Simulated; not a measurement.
# Metal on semiconductor: SiC/GaN/HfN, part 3 of 5

Is SiC/GaN/HfN a contact for electrons or for holes? The semiconductor is SiC zinc blende(111), undoped, with its far face capped by hydrogen, and the metal is HfN rock salt(111), with GaN zinc blende(111) between them (whole bilayers). After relaxation the nearest pair at the metal is N–Ga at 1.88 Å, along the normal. The common net has a side of 3.097 Å, which strains the semiconductor by +0.0 %, the layer between by -3.7 % and the metal by -3.3 %, against typed lattice constants near PBE's. The first steps treat the bulk crystals alone.

PBE DFT, plane waves, PAW files (the session's first sound run).

So far. Step 4 (Relaxation): The largest force component on a free atom ends at 0.032 eV/Å. The work functions of the outer faces are 2.00 and 7.83 eV.

## (5) T(E) from the semiconductor into the metal, atomic planes in the barrier 4, gap between the electrodes 7.12 Å

This step: PBE DFT, plane waves, PAW files; ballistic transmission by layer matching between semi-infinite leads.

System of this step: SiC/GaN/HfN. The cell holds 32 atoms: 7 C, 7 Si, 9 N, 2 Ga, 6 Hf and 1 H. Cell: a = 3.097 Å, b = 3.097 Å, c = 54.012 Å, α = 90.0°, β = 90.0°, γ = 120.0°. Regions: left electrode, 14 atoms (7 C and 7 Si); barrier, 4 atoms (2 N and 2 Ga); right electrode, 13 atoms (7 N and 6 Hf). Vacuum lies along c.

The semiconductor is one lead and the metal the other. The lead's open channels mark its band edges against the Fermi level.

The input, input.yaml:

```yaml
crystal:
  lattice:
    - [3.097, 0.0, 0.0]
    - [-1.5485, 2.6820806755, 0.0]
    - [0.0, 0.0, 54.0119493948]
  atoms:
    - { symbol: C, position: [0.66666667, 0.33333333, 0.1499668146] }
    - { symbol: Si, position: [0.0, 0.0, 0.1616699533] }
    - { symbol: C, position: [0.0, 0.0, 0.1967837219] }
    - { symbol: Si, position: [0.33333333, 0.66666667, 0.2084868606] }
    - { symbol: C, position: [0.33333333, 0.66666667, 0.2436006293] }
    - { symbol: Si, position: [0.66666667, 0.33333333, 0.255303768] }
    - { symbol: C, position: [0.66666667, 0.33333333, 0.2904175366] }
    - { symbol: Si, position: [0.0, 0.0, 0.3021206753] }
    - { symbol: C, position: [0.0, 0.0, 0.337234444] }
    - { symbol: Si, position: [0.33333333, 0.66666667, 0.3489375827] }
    - { symbol: C, position: [0.33333333, 0.66666667, 0.3840513514] }
    - { symbol: Si, position: [0.66666667, 0.33333333, 0.39575449] }
    - { symbol: C, position: [0.66666667, 0.33333333, 0.431079648] }
    - { symbol: Si, position: [0.0, 0.0, 0.4421700884] }
    - { symbol: "N", position: [0.0, 0.0, 0.4752188447] }
    - { symbol: Ga, position: [0.33333333, 0.66666667, 0.4897028473] }
    - { symbol: "N", position: [0.33333333, 0.66666667, 0.5248539774] }
    - { symbol: Ga, position: [0.66666667, 0.33333333, 0.5391471415] }
    - { symbol: "N", position: [0.66666667, 0.33333333, 0.5739740581] }
    - { symbol: Hf, position: [0.0, 0.0, 0.5955297845] }
    - { symbol: "N", position: [0.33333333, 0.66666667, 0.6190512857] }
    - { symbol: Hf, position: [0.66666667, 0.33333333, 0.644186062] }
    - { symbol: "N", position: [0.0, 0.0, 0.6693208384] }
    - { symbol: Hf, position: [0.33333333, 0.66666667, 0.6944556147] }
    - { symbol: "N", position: [0.66666667, 0.33333333, 0.7195903911] }
    - { symbol: Hf, position: [0.0, 0.0, 0.7447251674] }
    - { symbol: "N", position: [0.33333333, 0.66666667, 0.7698599438] }
    - { symbol: Hf, position: [0.66666667, 0.33333333, 0.7949947201] }
    - { symbol: "N", position: [0.0, 0.0, 0.8201294964] }
    - { symbol: Hf, position: [0.33333333, 0.66666667, 0.8452642728] }
    - { symbol: "N", position: [0.66666667, 0.33333333, 0.8703990491] }
    - { symbol: H, position: [0.66666667, 0.33333333, 0.1296009509] }
kpoints:
  mp_grid: { grid: [12, 12, 1] }
scf:
  occupations: { method: fermi_dirac, width: 0.1 }
  max_iter: 150
hamiltonian:
  xc: pbe
efield:
  axis: 3
  dipole_correction: true
output:
  transmission:
    kmesh: [18, 18]
    e_range: [-2.5, 2.5]
    de: 0.05
    leads: [[5, 7], [24, 26]]
  dos: { projected: true, e_range: [-6, 5], de: 0.05 }
  write_potential: true
  write_density: true
  volumetric_format: npy
  elf: true
```

Run with:

```sh
dft run input.yaml --threads 4 --pin off --max-ram 16384MiB --backend cpu --events-out ev --progress --plain --runs-dir out
```

Numbers of over 12 decimals in the logs are rounded to 6 here.

The log of the run:

```text
[...]
Crystal: 32 atoms, lattice volume = 448.645 Å³
Basis set: ecut = 420 eV, 8701 PW (Γ)
Bands: 174, of which v1, the nominal top of the filled ones, is band 142 counted from 1 (141 counted from 0)
Symmetry: 6 space group operations
[...]
k-points: 19 of 144 (time reversal used)
[...]
SCF iter   1: F=—  HF=-111596.343617 eV  |F-HF|=—  |Δ(HF+E_count)|=         —  Δρ=1.24e-2  dr2=3.66e1  ethr=1.77e-3  p=-0.166 e·Å  D=-6.68e-2 V/Å  ΔV_dip=3.61 eV  dr2_dipole=4.74e1  V_vac-E_F(+/−)=7.75/4.17 eV  ⟨swp⟩=6.8  Hψ=14451  notcnv=0  defer=216
[...]
SCF iter  16: F=-111595.777910 eV  HF=-111595.777910 eV  |F-HF|=7.75e-8  |Δ(HF+E_count)|=   1.84e-8  Δρ=2.06e-6  dr2=5.88e-8  ethr=3.52e-11  p=-0.251 e·Å  D=-1.01e-1 V/Å  ΔV_dip=5.47 eV  dr2_dipole=3.61e-8  V_vac-E_F(+/−)=8.20/2.73 eV  ⟨swp⟩=18.4  Hψ=19272  notcnv=0
WARN: efield: at this solve's end the planar-averaged density reaches 1.44e-5 e/Å³ inside the ramp window [0.9315, 0.0685] (bound 1e-5 e/Å³), and -6.90e-6 e/Å³ on another of its planes; by the running means of the window's planes the mean density over a ramp is at most 1.08e-5 e/Å³, which is held to the bound (the quickstart, § The vacuum guard, A window that rings); the window's nearer edge stands 3.30 Å from this s [...]
SCF 1 converged in 16 iterations: F = -111595.777910 eV  dr2 = 5.88e-8
[...]
transmission: 155 of 1517 steps passed
transmission: 307 of 1517 steps passed
[...]
transmission: 1517 of 1517 steps passed
WARN: The output density's exchange-correlation potential varies sharply where the density is thin. Do not read a vacuum level from v_tot or v_xc, or from such a field of the output density. On a cell that repeats whose density bears no net charge and no dipole along the vacuum's axis use v_es (v_loc + v_h of the components); under efield.dipole_correction with no amplitude use v_es + v_field, which holds any externa [...]
SCF converged after 16 iterations
Free energy (F): -111595.777910 eV
[...]
Internal energy: -111595.604395 eV  (E = F + TS)
E sigma→0 (E₀):  -111595.691152 eV
Entropy (-TS):   -0.173515 eV (-5.422 meV/atom)
Fermi energy:    10.841684 eV
Dipole field:    D = -0.101470 V/Å  (p = -0.251581 e·Å, saw-weighted, corrected)
Work function:   Φ+ = 8.2081 eV   Φ− = 2.7278 eV
[...]
Vacuum region:   at the solve's end the planar-averaged density reaches 1.44e-5 e/Å³ inside the ramp window [0.9315, 0.0685] (bound 1e-5 e/Å³), and -6.90e-6 e/Å³ on another of its planes; by the running means of the window's planes the mean density over a ramp is at most 1.08e-5 e/Å³, which is held to the bound (the quickstart, § The vacuum guard, A window that rings)
[...]
--- Band table (eV; the first three rows and the last of 19) ---
  k-point 0: bands = [... 138 lower, 10.3204, 10.6846, 10.6846, 11.0557, 11.1890, 11.1890, 11.5821, 11.7593, ... 28 higher]
  k-point 1: bands = [... 138 lower, 10.1798, 10.6282, 10.6801, 10.9015, 11.2736, 11.3454, 11.5107, 11.9177, ... 28 higher]
  k-point 2: bands = [... 138 lower, 9.6182, 10.1394, 10.6734, 10.6838, 11.2100, 11.5801, 11.8709, 11.9858, ... 28 higher]
  k-point 18: bands = [... 138 lower, 9.9866, 9.9893, 11.8815, 11.9464, 11.9932, 12.4412, 12.5127, 12.8835, ... 28 higher]
--- Transmission ---
  basis      : 73 plane waves across, 41 finite elements along
  points     : 37, standing for a mesh of 18 x 18
  energies   : 101 from -2.500000 to 2.500000 eV about the Fermi level, 0.050000 eV apart; the leads are filled to 0.000000 eV, and channels, transmission and decay are at 0.000000 eV
  crystal 0  : C1Si1, at the sites [5, 7], period 2.5287 Å, over 15.17 Å; its Hamiltonian steps by up to 129.7 meV: too much for a lead, lay more layers or, if its atoms are ordered, name the step of that order
    offset         : up to 0.0000 Å between an atom of the period and one for which it stands
    channels       : 2.777778e-2 a spin
    conductance    : none, the energies end too early or step too widely for 300 K: set another output.transmission.e_range or a lower de, or, where they end at an eighth of basis.ecutwfc, a higher one
    slowest decay  : 0.0619 /Å at (0.4444, 0.0556)
  crystal 1  : N1Hf1, at the sites [24, 26], period 2.7152 Å, over 14.93 Å; its Hamiltonian steps by up to 90.1 meV: too much for a lead, lay more layers or, if its atoms are ordered, name the step of that order
[...]
channels       : 1.185185e0 a spin
[...]
slowest decay  : 0.4023 /Å at (0.3333, 0.3333)
  junction   : crystal 0 to crystal 1, 16.95 to 37.68 Å
    transmission   : 4.170603e-5 a spin
[...]
```

It took 3.1 min on 4 threads of Arm Neoverse V2, shared host; peak memory 2.9 GiB.

This step gave:

```yaml
free_energy: -111595.7779 eV
fermi_energy: 10.84 eV
level_to_which_the_leads_are_filled: 0 eV from the Fermi level
transmission_at_the_fermi_level_a_spin_zone_mean: 4.17e-5
channels_of_the_lower_lead: 0.02778
channels_of_the_upper_lead: 1.185
potential_step_in_the_lower_lead: 129.7 meV
potential_step_in_the_upper_lead: 90.1 meV
```

One spin. Table of transmission, zone mean by energy, zero at the Fermi level:

| energy (eV) | transmission, zone mean |
| --- | --- |
| -2.50 | 5.7e-4 |
| -2.35 | 3.0e-4 |
| -2.25 | 1.3e-4 |
| -2.10 | 6.4e-5 |
| -1.95 | 1.8e-5 |
| -1.80 | 0 |
| -1.70 | 0 |
| -1.55 | 0 |
| -1.40 | 0 |
| -1.30 | 0 |
| -1.15 | 0 |
| -1.00 | 0 |
| -0.90 | 0 |
| -0.75 | 0 |
| -0.60 | 0 |
| -0.45 | 0 |
| -0.35 | 0 |
| -0.20 | 0 |
| -0.05 | 1.2e-5 |
| 0.00 | 4.2e-5 |
| 0.05 | 4.5e-5 |
| 0.20 | 9.7e-5 |
| 0.35 | 2.4e-4 |
| 0.45 | 2.9e-4 |
| 0.60 | 3.9e-4 |
| 0.75 | 5.0e-4 |
| 0.90 | 9.6e-4 |
| 1.00 | 0.00134 |
| 1.15 | 0.00187 |
| 1.30 | 0.00321 |
| 1.40 | 0.00424 |
| 1.55 | 0.0103 |
| 1.70 | 0.0192 |
| 1.80 | 0.0273 |
| 1.95 | 0.0491 |
| 2.10 | 0.0797 |
| 2.25 | 0.180 |
| 2.35 | 0.249 |
| 2.50 | 0.336 |

One spin. Table of open channels, zone mean by energy, zero at the Fermi level:

| energy (eV) | lower lead | upper lead |
| --- | --- | --- |
| -2.400 | 0.769 | 0.324 |
| -2.200 | 0.583 | 0.398 |
| -2.000 | 0.435 | 0.417 |
| -1.800 | 0.287 | 0.491 |
| -1.600 | 0.0648 | 0.602 |
| -1.400 | 0 | 0.657 |
| -1.200 | 0 | 0.694 |
| -1.000 | 0 | 0.864 |
| -0.800 | 0 | 0.957 |
| -0.600 | 0 | 1.03 |
| -0.400 | 0 | 1.07 |
| -0.200 | 0 | 1.09 |
| 0.000 | 0.0278 | 1.19 |
| 0.200 | 0.0648 | 1.30 |
| 0.400 | 0.120 | 1.5 |
| 0.600 | 0.176 | 1.5 |
| 0.800 | 0.213 | 1.56 |
| 1.000 | 0.306 | 1.59 |
| 1.200 | 0.343 | 1.65 |
| 1.400 | 0.361 | 1.57 |
| 1.600 | 0.509 | 1.67 |
| 1.800 | 0.565 | 1.69 |
| 2.000 | 0.602 | 1.59 |
| 2.200 | 0.639 | 1.78 |
| 2.400 | 0.843 | 1.95 |

Transmission over k1 and k2. At 0.0000 eV from the Fermi level.

Values in units of 1e-3, 12 rows by 16 columns, each cell a mean:
```
0.1 0.8 0.0 0.0 0.0 0.0 0.0 0.0 0.9 0.0 0.0 0.0 0.0 0.0 0.0 0.0
0.0 0.0 0.0 0.0 0.0 0.0 0.0 0.0 0.0 0.0 0.0 0.0 0.0 0.0 0.0 0.0
0.0 0.0 0.0 0.0 0.0 0.0 0.0 0.0 0.0 0.0 0.0 0.0 0.0 0.0 0.0 0.0
0.0 0.0 0.0 0.0 0.0 0.0 0.0 0.0 0.0 0.0 0.0 0.0 0.0 0.0 0.0 0.0
0.0 0.0 0.0 0.0 0.0 0.0 0.0 0.0 0.0 0.0 0.0 0.0 0.0 0.0 0.0 0.0
0.9 0.8 0.0 0.0 0.0 0.0 0.0 0.0 0.0 0.0 0.0 0.0 0.0 0.0 0.0 0.9
0.0 0.0 0.0 0.0 0.0 0.0 0.0 0.0 0.0 0.0 0.0 0.0 0.0 0.0 0.0 0.0
0.0 0.0 0.0 0.0 0.0 0.0 0.0 0.0 0.0 0.0 0.0 0.0 0.0 0.0 0.0 0.0
0.0 0.0 0.0 0.0 0.0 0.0 0.0 0.0 0.0 0.0 0.0 0.0 0.0 0.0 0.0 0.0
0.0 0.0 0.0 0.0 0.0 0.0 0.0 0.0 0.0 0.0 0.0 0.0 0.0 0.0 0.0 0.0
0.0 0.0 0.0 0.0 0.0 0.0 0.0 0.0 0.5 0.0 0.0 0.0 0.0 0.0 0.0 0.5
0.8 0.0 0.0 0.0 0.0 0.0 0.0 0.0 1.3 0.0 0.0 0.0 0.0 0.0 0.0 0.5
```
Columns: k1 (b1) from -0.5 to 0.444; rows upwards: k2 (b2) from -0.5 to 0.444.

Projected DOS an atom over height of the atomic layer and energy from the Fermi level. Layers: H C Si C Si C Si C Si C Si C Si C Si N Ga N Ga N Hf N Hf N Hf N Hf N Hf N Hf N; projections on atoms miss part of the total, and the computed bands can run out at the top of the range; a column is the mean of 2 neighbouring layers, the last of those left over.

Values in states/eV, 22 rows by 16 columns, each cell a mean:
```
0.16 0.31 0.24 0.21 0.21 0.21 0.20 0.25 0.33 0.30 0.64 0.83 0.84 0.89 0.95 0.56
0.17 0.30 0.25 0.30 0.32 0.33 0.31 0.28 0.28 0.28 0.67 0.89 0.92 0.81 0.86 0.63
0.19 0.35 0.31 0.28 0.27 0.29 0.33 0.28 0.29 0.25 0.55 0.64 0.61 0.67 0.60 0.58
0.18 0.27 0.34 0.39 0.37 0.32 0.34 0.35 0.42 0.23 0.65 0.70 0.75 0.71 0.65 0.58
0.14 0.16 0.16 0.15 0.18 0.22 0.30 0.34 0.39 0.20 0.59 0.56 0.61 0.57 0.45 0.43
0.10 0.12 0.15 0.16 0.15 0.14 0.15 0.22 0.26 0.13 0.40 0.34 0.38 0.39 0.32 0.22
0.03 0.09 0.12 0.10 0.13 0.17 0.17 0.25 0.19 0.10 0.36 0.39 0.41 0.44 0.40 0.22
0.01 0.05 0.08 0.07 0.07 0.06 0.06 0.11 0.10 0.08 0.31 0.33 0.37 0.40 0.39 0.18
0.01 0.03 0.05 0.07 0.07 0.08 0.10 0.10 0.05 0.05 0.23 0.31 0.35 0.36 0.34 0.17
0.00 0.00 0.01 0.02 0.03 0.04 0.05 0.04 0.02 0.04 0.17 0.30 0.32 0.26 0.29 0.26
0.00 0.00 0.00 0.00 0.01 0.01 0.01 0.01 0.01 0.04 0.16 0.29 0.29 0.27 0.35 1.67
0.00 0.00 0.00 0.00 0.00 0.00 0.00 0.00 0.01 0.04 0.10 0.23 0.18 0.22 0.16 0.99
0.02 0.01 0.00 0.00 0.00 0.00 0.00 0.00 0.00 0.04 0.07 0.19 0.19 0.19 0.17 0.84
0.17 0.12 0.11 0.10 0.06 0.02 0.01 0.00 0.01 0.03 0.05 0.11 0.13 0.11 0.13 0.60
0.24 0.29 0.33 0.34 0.29 0.17 0.07 0.03 0.22 0.64 0.27 0.10 0.09 0.08 0.13 1.06
0.34 0.52 0.55 0.52 0.47 0.39 0.23 0.11 0.31 0.83 0.27 0.07 0.05 0.07 0.07 0.13
0.34 0.58 0.54 0.48 0.54 0.54 0.43 0.24 0.36 0.38 0.17 0.09 0.08 0.08 0.06 0.03
0.32 0.65 0.49 0.56 0.53 0.57 0.57 0.48 0.68 0.62 0.31 0.26 0.25 0.27 0.26 0.08
0.32 0.59 0.51 0.55 0.53 0.51 0.53 0.56 0.78 0.92 0.45 0.48 0.42 0.43 0.69 0.18
0.32 0.49 0.55 0.51 0.55 0.55 0.59 0.52 0.47 0.35 0.53 0.65 0.72 0.73 1.21 0.26
0.35 0.37 0.41 0.38 0.39 0.47 0.51 0.63 0.55 0.35 1.32 1.27 1.28 1.32 1.19 0.20
0.40 0.33 0.36 0.37 0.39 0.40 0.44 0.52 0.44 0.29 1.03 1.24 1.22 1.13 1.01 0.18
```
Columns: height of the atomic layer (Å) from 7.55 to 46.3 (not evenly spaced); rows upwards: energy from the Fermi level (eV) from -6 to 5.

ELF in the ca plane at fractional y = 0.333, with atoms of C and Si and Ga and N and Hf and H within 0.2 Å of it. It is the smooth field of the valence electrons, not physical close to the nuclei.

Ten even steps from '0' (0.00 × 1e-1) to '9' (9.96 × 1e-1), each cell a mean:
```
00000000000000136776688731134542125775356788
00000000000000379998646730001110013321388646
00000000000001489999503630000000012123488404
00000000000000379998657730001110013432378657
00000000000000025665688731135542125775345688
00000000000000000012466533468874245776312456
00000000000000000000234324578984345665200234
00000000000000000112467532467873235776312467
```
Columns run along c (16.0 Å, from fractional 0.01 to 0.30 of the cell), rows up along a (3.1 Å). Atoms in or near the plane, at fractional coordinates: C at (0.15, 0.67), Si at (0.26, 0.67), C at (0.29, 0.67), H at (0.13, 0.67).

Valence density in the ca plane at fractional y = 0.333, with atoms of C and Si and Ga and N and Hf and H within 0.2 Å of it. It is the smooth field of the valence electrons, not physical close to the nuclei.

Ten steps, logarithmic in the rise over the least value, from '0' (0 e/Å³) to '9' (33 e/Å³), each cell a mean:
```
01100001111111222100000000001122111222111011
00000001100123333100000000001377423444210001
00000001000123333100000000001499623554210001
00000001111122332100000000001366422443210001
11100001111111222100001000001122111222111111
12210011111000111100112110011110000011222111
22211011110000011001122210011110000001232222
12110011111000111100111110001111000011222111
```
Columns run along c (16.0 Å, from fractional 0.33 to 0.63 of the cell), rows up along a (3.1 Å). Atoms in or near the plane, at fractional coordinates: Si at (0.40, 0.67), C at (0.43, 0.67), Ga at (0.54, 0.67), N at (0.57, 0.67).

Electrostatic potential energy in the ca plane at fractional y = 0.333, with atoms of C and Si and Ga and N and Hf and H within 0.2 Å of it. With pseudopotentials it is smooth inside the atoms' cores, unlike the true potential.

Values in eV, 5 rows by 16 columns, each cell a mean:
```
 16  16  16  16  16  16  14   6  -3  12  13  11  12 -11  -7  -2
 16  16  16  16  16  16   6 -23 -29  13  15  13  10 -30 -24 -27
 16  16  16  16  16  16  13   6  -4  13  13  11  12 -11  -7  -3
 16  16  16  16  16  16  16  14   6   8  10   4  12   9  11  11
 16  16  16  16  16  16  16  14   6   8   9   4  12   9  11  11
```
Columns run along c (16.0 Å, from fractional 0.00 to 0.30 of the cell; values clipped at the 3rd and 97th percentile), rows up along a (3.1 Å). Atoms in or near the plane, at fractional coordinates: C at (0.15, 0.67), Si at (0.26, 0.67), C at (0.29, 0.67), H at (0.13, 0.67).

The semiconductor's channels close between -1.55 and -0.15 eV. In the worse lead the potential repeats within 130 meV, which the program flags as too much for a lead, so a field runs through the lead, as a polar stacking gives, or the lead is short. At one or more of this run's solves the program warned of density in the dipole ramp over its bound, where dipole, forces and levels can be off.

(Continued in part 4 of 5.)

[Logs are printed without paths, hosts, clocks, repeated set-up lines and the standing remarks that a program may print on its own settings, such as how far it seeks lower states.]

[Hosts, paths, dates, database ids (printed as entryN), source tags and the programs' standing remarks are cut or masked in the printed files.]
